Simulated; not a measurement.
## How settings change the result for generalised stacking fault on (111) (shuffle set) of a GaAs-GaSb solid solution (48 atoms)

Aim: see how far forces, energy and pressure of generalised stacking fault on (111) (shuffle set) of a GaAs-GaSb solid solution (48 atoms) move when the settings change, and what each change costs. A setting counts as converged where the r.m.s. difference of forces stays under 1 % of the r.m.s. force.

Main program and level: unnamed code; Kohn-Sham DFT, PBE, PAW (set soft_2), plane waves.

This is a report of a sequence of runs, with most program output left out.

## Step 1: Set-up

The cell holds 48 atoms: 24 Ga, 10 Sb and 14 As. Its edges and angles: a = 8.267 Å, b = 7.159 Å, c = 20.354 Å, α = 90.0°, β = 84.2°, γ = 90.0°. It derives from GaAs and GaSb. Zinc-blende GaAs lattice (a = 5.8453 Å, the value set for the mixture), cell with z along [111], 2 x 1 x 2 periods; the third cell vector is tilted by 0.500 of 1/2[1-10] and lengthened by 0 Å, so the cell holds one fault (shuffle set); displaced by a Gaussian of 0.01 Å; 10 of 24 As sites given to Sb at random (lattice constant by Vegard's rule between GaAs and GaSb).

What the set-up can't give: The host structure and its lattice constant were typed by rule, without a check against the phase diagram. No spin–orbit coupling is included, so levels derived from the heavy atoms are approximate.

## Step 2: Plane-wave single point

The first run fixes the reference, at a cutoff of 420 eV.

The input, input.yaml:

```yaml
crystal:
  lattice:
    - [8.2665, 0.0, 0.0]
    - [0.0, 7.159, 0.0]
    - [2.06663, 0.0, 20.24871]
  atoms:
    - { symbol: Ga, position: [0.51731, 0.49949, 0.93768] }
    - { symbol: Sb, position: [0.73372, 0.4992, 0.06321] }
    - { symbol: Ga, position: [0.72393, 0.83, 0.10396] }
    - { symbol: As, position: [0.69136, 0.83388, 0.2295] }
    - { symbol: Ga, position: [0.01656, 0.49954, 0.93758] }
    - { symbol: As, position: [0.23529, 0.4992, 0.06177] }
    - { symbol: Ga, position: [0.22416, 0.82928, 0.10454] }
    - { symbol: As, position: [0.19277, 0.834, 0.22878] }
[... 36 atom lines left out ...]
    - { symbol: Ga, position: [0.80938, 0.66722, 0.77169] }
    - { symbol: As, position: [0.77364, 0.66543, 0.89609] }
    - { symbol: Ga, position: [0.05699, 0.16662, 0.77061] }
    - { symbol: Sb, position: [0.02782, 0.16416, 0.8957] }
kpoints:
  mp_grid: { grid: [2, 2, 1] }
hamiltonian:
  xc: pbe
scf:
  occupations: { method: fermi_dirac, width: 0.05 }
output:
  forces: true
  stress: true
  populations: true
  dos:
    method: { smearing: { sigma: 0.08 } }
    de: 0.1
    projected: { site_lists: { As: [As], Ga: [Ga], Sb: [Sb] } }
  eigenvalues: true
  write_density: true
  write_potential: true
  volumetric_format: npy
```

Started as:

```sh
> dft run input.yaml --threads 4 --pin off --max-ram 8192MiB --backend cpu --events-out ev --progress --plain --runs-dir out
```

Wall time 95 s (4 threads of Arm Neoverse V1, shared host); peak memory 5.2 GiB; 6.2 min of CPU time.

The program notes that it cut back its work space to fit the memory limit.

The run gave:

```yaml
free_energy: -223627.9976 eV
free_energy_per_atom: -4658.9166 eV/atom
scf_cycles: 9
pressure: 3.489 GPa
r_m_s_force_component: 0.5407 eV/Å
longest_force: 1.666 eV/Å
fermi_energy: 8.031 eV
levels_partly_filled_by_over_2_per_cent: 10
spilling_of_the_projection: 0.001601
```

The r.m.s. force component of 0.54 eV/Å and the pressure of 3.5 GPa set the scale for the differences below.

## Step 3: Cutoff 350 eV

A lower cutoff means fewer plane waves; the question is what that does to the forces. It goes from 420 to 350 eV.

input.yaml, the sections that differ from step 2:

```yaml
output:
  forces: true
  stress: true
  populations: intrinsic
  dos:
    method: { smearing: { sigma: 0.15 } }
    de: 0.1
    projected: { site_lists: { As: [As], Ga: [Ga], Sb: [Sb] } }
  eigenvalues: true
basis:
  ecutwfc: "350 eV"
# crystal, kpoints, hamiltonian, scf: as in step 2
```

Elapsed: 71 s, on 4 threads; peak memory 6.1 GiB.

The program notes that the cutoff lies under the one recommended for these potentials.

Forces differ from the reference by 1.0 meV/Å r.m.s., 0.19 % of their size, well within a tolerance of 1 %; the energy by +5.5 meV/atom and the pressure by +0.060 GPa.

## Step 4: Cutoff 600 eV

A higher cutoff tests whether the basis of the reference is converged. It goes from 420 to 600 eV.

input.yaml, as its differences from that of step 3:

```diff
@@ -18,3 +18,3 @@
   dos:
-    method: { smearing: { sigma: 0.15 } }
+    method: { smearing: { sigma: 0.08 } }
     de: 0.1
@@ -23,2 +23,2 @@
 basis:
-  ecutwfc: "350 eV"
+  ecutwfc: "600 eV"
```

Run time: 2.6 min. Hardware: 4 threads; peak memory 6.2 GiB; 9.9 min of CPU time.

Forces differ from the reference by 0.069 meV/Å r.m.s., 0.013 % of their size, well within a tolerance of 1 %; the energy by -1.3 meV/atom. It took 2.6 min and 9 cycles; the reference's time can't be set against it, since the two runs asked for unlike analyses.

## Step 5: K-mesh 3×3×2

Large cells are often run on few k-points; this run checks whether the reference had enough.

input.yaml, the sections that differ from step 4:

```yaml
kpoints:
  mp_grid: { grid: [3, 3, 2] }
output:
  forces: true
  stress: true
  populations: true
  dos:
    method: { smearing: { sigma: 0.1 } }
    de: 0.1
    projected: { site_lists: { As: [As], Ga: [Ga], Sb: [Sb] } }
  eigenvalues: true
# crystal, hamiltonian, scf: as in step 4
# basis: removed
```

Run time: 7.1 min. Hardware: 4 threads; peak memory 4.8 GiB.

Forces differ from the reference by 21 meV/Å r.m.s., 3.9 % of their size, over a tolerance of 1 %; the energy by -19 meV/atom and the pressure by -0.11 GPa. It took 7.1 min and 9 cycles; the reference's time can't be set against it, since the two runs asked for unlike analyses. This is the tighter run, so the reference isn't converged in this setting (nor is this run shown to be).

## Step 6: Support functions low

The cell is solved in localised support functions. The level low gives here a grid of 48×36×90 points and a radius of 4.37 Å.

This step: Kohn-Sham DFT, PBE, PAW (set soft_2), localised support functions (low).

input.yaml, the sections that differ from step 5:

```yaml
kpoints:
  mp_grid: { grid: [2, 2, 1] }
scf:
  occupations: { method: fermi_dirac, width: 0.05 }
  eigensolver: { kind: { support_functions: { accuracy: low } } }
  mixing: { beta: 0.4 }
  max_iter: 150
output:
  forces: true
  stress: true
# crystal, hamiltonian: as in step 5
```

Wall time 3.5 min (4 threads); peak memory 2.6 GiB; 14 min of CPU time.

The program notes that the band table was not solved further than the SCF left it, the correction for the support functions is uncertain and it switched symmetry off.

Keys that differ from the reference: support_functions.accuracy = "low", scf.max_iter = 150 and scf.mixing.beta = 0.4.

Forces differ from the reference by 0.46 meV/Å r.m.s., 0.085 % of their size, well within a tolerance of 1 %; the energy by -1.5 meV/atom. It took 3.5 min and 16 cycles; the reference's time can't be set against it, since the two runs asked for unlike analyses. The two runs also began from different starting densities, which bears on cycles and time.

## Step 7: Γ point alone

Γ alone is the cheapest sampling; it is sound only if the cell is large enough.

This step: Kohn-Sham DFT, PBE, PAW (set soft_2), plane waves.

input.yaml, the sections that differ from step 6:

```yaml
kpoints:
  mp_grid: { grid: [1, 1, 1] }
scf:
  occupations: { method: fermi_dirac, width: 0.05 }
output:
  forces: true
  stress: true
  populations: true
  dos:
    method: { smearing: { sigma: 0.15 } }
    de: 0.1
    projected: { site_lists: { As: [As], Ga: [Ga], Sb: [Sb] } }
  eigenvalues: true
# crystal, hamiltonian: as in step 6
```

Wall time 22 s (4 threads); peak memory 1.7 GiB.

Forces differ from the reference by 146 meV/Å r.m.s., 27 % of their size, far over a tolerance of 1 %; the energy by +244 meV/atom and the pressure by +1.8 GPa. The setting is coarser than the default on purpose.

## Step 8: Accuracy high

The program's preset is set to high. The cutoff stays at 420 eV, so this doesn't test the plane-wave basis.

input.yaml, the sections that differ from step 7:

```yaml
kpoints:
  mp_grid: { grid: [2, 2, 1] }
output:
  forces: true
  stress: true
  populations: true
  dos:
    method: { smearing: { sigma: 0.1 } }
    de: 0.1
    projected: { site_lists: { As: [As], Ga: [Ga], Sb: [Sb] } }
  eigenvalues: true
accuracy: high
# crystal, hamiltonian, scf: as in step 7
```

It took 1.7 min on 4 threads; peak memory 5.4 GiB; 6.9 min of CPU time.

Forces differ from the reference by 0.006 meV/Å r.m.s., 0.001 % of their size, well within a tolerance of 1 %.

## Step 9: Functional r2SCAN (500 eV)

The meta-GGA r2SCAN uses the kinetic energy density as well as the density and its gradient. Besides, the cutoff goes from 420 to 500 eV.

This step: Kohn-Sham DFT, r2SCAN, PAW (set soft_2), plane waves.

input.yaml, the sections that differ from step 8:

```yaml
hamiltonian:
  xc: r2scan
output:
  forces: true
  stress: true
  populations: intrinsic
  dos:
    method: { smearing: { sigma: 0.15 } }
    de: 0.1
    projected: { site_lists: { As: [As], Ga: [Ga], Sb: [Sb] } }
  eigenvalues: true
# crystal, kpoints, scf: as in step 8
# accuracy: removed
```

The job ended after 2.8 min (4 threads; peak memory 5.9 GiB; 11 min of CPU time).

Forces differ from the reference by 46 meV/Å r.m.s., 8.4 % of their size; the pressure by -2.5 GPa. It took 2.8 min and 9 cycles; the reference's time can't be set against it, since the two runs asked for unlike analyses.

## Step 10: Support functions medium

The level medium is asked for. Here it resolves to the same grid and radius as in the run with support functions low, so the basis is not new.

This step: Kohn-Sham DFT, PBE, PAW (set soft_2), localised support functions (medium).

input.yaml, the sections that differ from step 9:

```yaml
hamiltonian:
  xc: pbe
scf:
  occupations: { method: fermi_dirac, width: 0.05 }
  eigensolver: { kind: { support_functions: { accuracy: medium } } }
  mixing: { beta: 0.4 }
  max_iter: 150
output:
  forces: true
  stress: true
# crystal, kpoints: as in step 9
```

Elapsed: 4 min, on 4 threads; peak memory 2.6 GiB; 15 min of CPU time.

Keys that differ from the reference: support_functions.accuracy = "medium", scf.max_iter = 150 and scf.mixing.beta = 0.4.

Forces differ from the reference by 0.43 meV/Å r.m.s., 0.081 % of their size, well within a tolerance of 1 %; the energy by -1.5 meV/atom. It took 4 min and 19 cycles; the reference's time can't be set against it, since the two runs asked for unlike analyses. The two runs also began from different starting densities, which bears on cycles and time.

## Step 11: The ladder side by side

Each row is set against the plane-wave reference (Kohn-Sham DFT, PBE, PAW (set soft_2), plane waves; r.m.s. force component 0.541 eV/Å). Energies are set beside the reference only for runs with its functional, potentials and electron count. The program adds a Pulay correction for the finite basis to its stress, so pressure follows the cutoff otherwise than in a code without one. Times are for 4 threads of Arm Neoverse V1, shared host. The reference's time includes the DOS and grids, which some other runs skip.

| run | Δ force, r.m.s. (meV/Å) | share of r.m.s. force (%) | Δ energy (meV/atom) | Δ pressure (GPa) | cycles | time | host memory (GiB) |
| --- | --- | --- | --- | --- | --- | --- | --- |
| reference | - | - | - | - | 9 | 95 s | 5.2 |
| cutoff 350 eV | 1.04 | 0.192 | 5.52 | 0.0596 | 9 | 71 s | 6.1 |
| cutoff 600 eV | 0.069 | 0.0128 | -1.34 | -9.0e-4 | 9 | 2.6 min | 6.2 |
| k-mesh 3×3×2 | 21.2 | 3.92 | -18.7 | -0.114 | 9 | 7.1 min | 4.8 |
| support functions low | 0.457 | 0.0846 | -1.5 | 0.0047 | 16 | 3.5 min | 2.6 |
| Γ point alone | 146 | 26.9 | 244 | 1.79 | 13 | 22 s | 1.7 |
| accuracy high | 0.006 | 0.001 | 0 | 0 | 12 | 1.7 min | 5.4 |
| functional r2SCAN (500 eV) | 45.6 | 8.43 | - | -2.50 | 9 | 2.8 min | 5.9 |
| support functions medium | 0.435 | 0.0805 | -1.50 | 0.004 | 19 | 4 min | 2.6 |

## Step 12: The reference in detail

The comparisons rest on this run, so its electronic structure is set out here.

Neighbours are counted within 2.98 Å (Ga-As), 3.05 Å (Ga-Sb), cutoffs set anew for this text.

Length of the force by element and coordination:

| element | coordination | atoms | mean length of the force (eV/Å) | spread | least | most |
| --- | --- | --- | --- | --- | --- | --- |
| As | all | 14 | 0.193 | 0.0784 | 0.0673 | 0.367 |
| As | 3 | 2 | 0.189 | 0.0094 | 0.179 | 0.198 |
| As | 4 | 12 | 0.194 | 0.0846 | 0.0673 | 0.367 |
| Ga | all | 24 | 1.20 | 0.358 | 0.0997 | 1.67 |
| Ga | 3 | 4 | 1.27 | 0.0975 | 1.15 | 1.40 |
| Ga | 4 | 20 | 1.19 | 0.388 | 0.0997 | 1.67 |
| Sb | all | 10 | 0.472 | 0.385 | 0.113 | 1.39 |
| Sb | 3 | 2 | 1.20 | 0.187 | 1.01 | 1.39 |
| Sb | 4 | 8 | 0.291 | 0.108 | 0.113 | 0.441 |

Löwdin charges by element and coordination (they lack the spilled electrons, 0.022 e an atom on average):

| element | coordination | atoms | mean charge (e) | spread | least | most |
| --- | --- | --- | --- | --- | --- | --- |
| As | all | 14 | -0.0271 | 0.0347 | -0.113 | 0.0049 |
| As | 3 | 2 | -0.110 | 0.0029 | -0.113 | -0.107 |
| As | 4 | 12 | -0.0132 | 0.0076 | -0.0241 | 0.0049 |
| Ga | all | 24 | -0.101 | 0.082 | -0.241 | 0.0512 |
| Ga | 3 | 4 | -0.146 | 0.0456 | -0.225 | -0.113 |
| Ga | 4 | 20 | -0.0919 | 0.0846 | -0.241 | 0.0512 |
| Sb | all | 10 | 0.388 | 0.0522 | 0.276 | 0.445 |
| Sb | 3 | 2 | 0.290 | 0.0144 | 0.276 | 0.304 |
| Sb | 4 | 8 | 0.412 | 0.019 | 0.393 | 0.445 |

Density of states as counts of states in windows of 1 eV (from the Fermi level), total and the larger projections:

| from (eV) | to (eV) | total | Ga p | As p | Sb p | Ga s | Sb s | As s |
| --- | --- | --- | --- | --- | --- | --- | --- | --- |
| -14 | -13 | 0.0 | 0.0 | 0.0 | 0.0 | 0.0 | 0.0 | 0.0 |
| -13 | -12 | 0.7 | 0.0 | 0.0 | 0.0 | 0.3 | 0.1 | 0.3 |
| -12 | -11 | 12.0 | 2.0 | 0.2 | 0.2 | 2.7 | 1.4 | 5.2 |
| -11 | -10 | 23.7 | 5.1 | 0.3 | 0.4 | 2.9 | 3.8 | 10.7 |
| -10 | -9 | 11.5 | 2.9 | 0.2 | 0.1 | 1.0 | 5.3 | 1.8 |
| -9 | -8 | 0.1 | 0.0 | 0.0 | 0.0 | 0.0 | 0.1 | 0.0 |
| -8 | -7 | 1.0 | 0.1 | 0.1 | 0.3 | 0.5 | 0.0 | 0.0 |
| -7 | -6 | 24.4 | 1.8 | 5.0 | 4.8 | 11.4 | 0.5 | 0.7 |
| -6 | -5 | 11.2 | 1.1 | 2.5 | 1.9 | 4.2 | 0.6 | 0.7 |
| -5 | -4 | 7.3 | 1.1 | 1.7 | 1.4 | 2.0 | 0.6 | 0.4 |
| -4 | -3 | 25.1 | 8.6 | 7.9 | 5.8 | 1.6 | 0.4 | 0.5 |
| -3 | -2 | 30.8 | 10.6 | 11.9 | 6.6 | 0.9 | 0.2 | 0.2 |
| -2 | -1 | 29.1 | 9.0 | 12.3 | 6.9 | 0.4 | 0.1 | 0.1 |
| -1 | 0 | 15.2 | 3.6 | 6.5 | 3.9 | 0.6 | 0.2 | 0.2 |
| 0 | 1 | 7.6 | 2.5 | 1.3 | 1.2 | 1.7 | 0.3 | 0.4 |
| 1 | 2 | 16.3 | 5.1 | 2.5 | 1.9 | 3.6 | 0.7 | 1.2 |
| 2 | 3 | 27.1 | 8.0 | 5.2 | 3.3 | 5.5 | 1.2 | 1.4 |
| 3 | 4 | 25.8 | 13.0 | 3.7 | 2.3 | 2.0 | 0.9 | 0.8 |
| 4 | 5 | 34.2 | 16.5 | 5.3 | 3.6 | 1.9 | 0.7 | 0.6 |

The curve was stored every 0.100 eV, coarse against its broadening of 0.08 eV, so these counts are rough.

Between -26 and -14 eV lie 240 more states.

The stored curve holds about 432 of the 672 electrons; the rest, give or take the few that broadening carries across the Fermi level, lie in deeper levels below its range.

The levels nearest the highest filled one (over half full), pooled over k-points and spins:

| level less the highest filled one (eV) | occupation |
| --- | --- |
| -0.133 | 1.9 |
| -0.100 | 1.82 |
| -0.0696 | 1.69 |
| -0.0322 | 1.44 |
| -0.0069 | 1.21 |
| 0 | 1.14 |
| 0.0452 | 0.703 |
| 0.157 | 0.11 |
| 0.203 | 0.045 |
| 0.355 | 0.002 |
| 0.401 | 0.001 |
| 0.675 | 0 |

Electrostatic potential energy in the ca plane at fractional y = 0.000, with atoms of Ga and As and Sb within 0.2 Å of it. With pseudopotentials it is smooth inside the atoms' cores, unlike the true potential.

Values in eV, 12 rows by 16 columns, each cell a mean:
```
 12  12  11   6 -13  -4  -5 -11   6  11  10  10  10   8   6   9
 11  11  11   6 -14  -8 -10 -15   1  11  12  11  11   8  -6   1
  9   9  11   8  -2   3  -3 -13   4  11  11  11  11   6 -14  -9
  7   7  10   6   6  10   9   4   8  10   9  10  11   8  -9  -6
  9   8  10   6   6  11  11   8   7   9   5   6  10   8   6   8
 11  11  11   9   3   8  10   8   9   9   4   5   9   6   6  11
 12  12  12   6 -13  -3   0  -3   8  11   9   9  10   8   6  10
 11  11  12   6 -14  -7   0   7   4  12  11  11  11   8  -5   2
  9   9  11   9  -1   3   2  -3   7  12  12  11  11   6 -14  -9
  6   7  10   9   9  11  10   7   9  11  11  10  11   8  -9  -6
  9   8  10   9   9  11  11   8   7  10   8   7  10   8   5   8
 11  11  11  10   5   9   8   6   8  10   7   7   9   5   5  10
```
Columns run along c (16.0 Å, from fractional 0.21 to 1.00 of the cell; values clipped at the 3rd and 97th percentile), rows up along a (8.3 Å). Atoms in or near the plane, at fractional coordinates: Ga at (0.94, 0.27), Ga at (0.94, 0.77), Ga at (0.44, 0.39), As at (0.56, 0.36), Ga at (0.44, 0.89), Sb at (0.56, 0.86).

(Part 1 of 2 ends here.)

[Logs are printed without paths, hosts, clocks, repeated set-up lines and the standing remarks that a program may print on its own settings, such as how far it seeks lower states.]

[Hosts, paths, dates, database ids (printed as entryN), source tags and the programs' standing remarks are cut or masked in the printed files.]
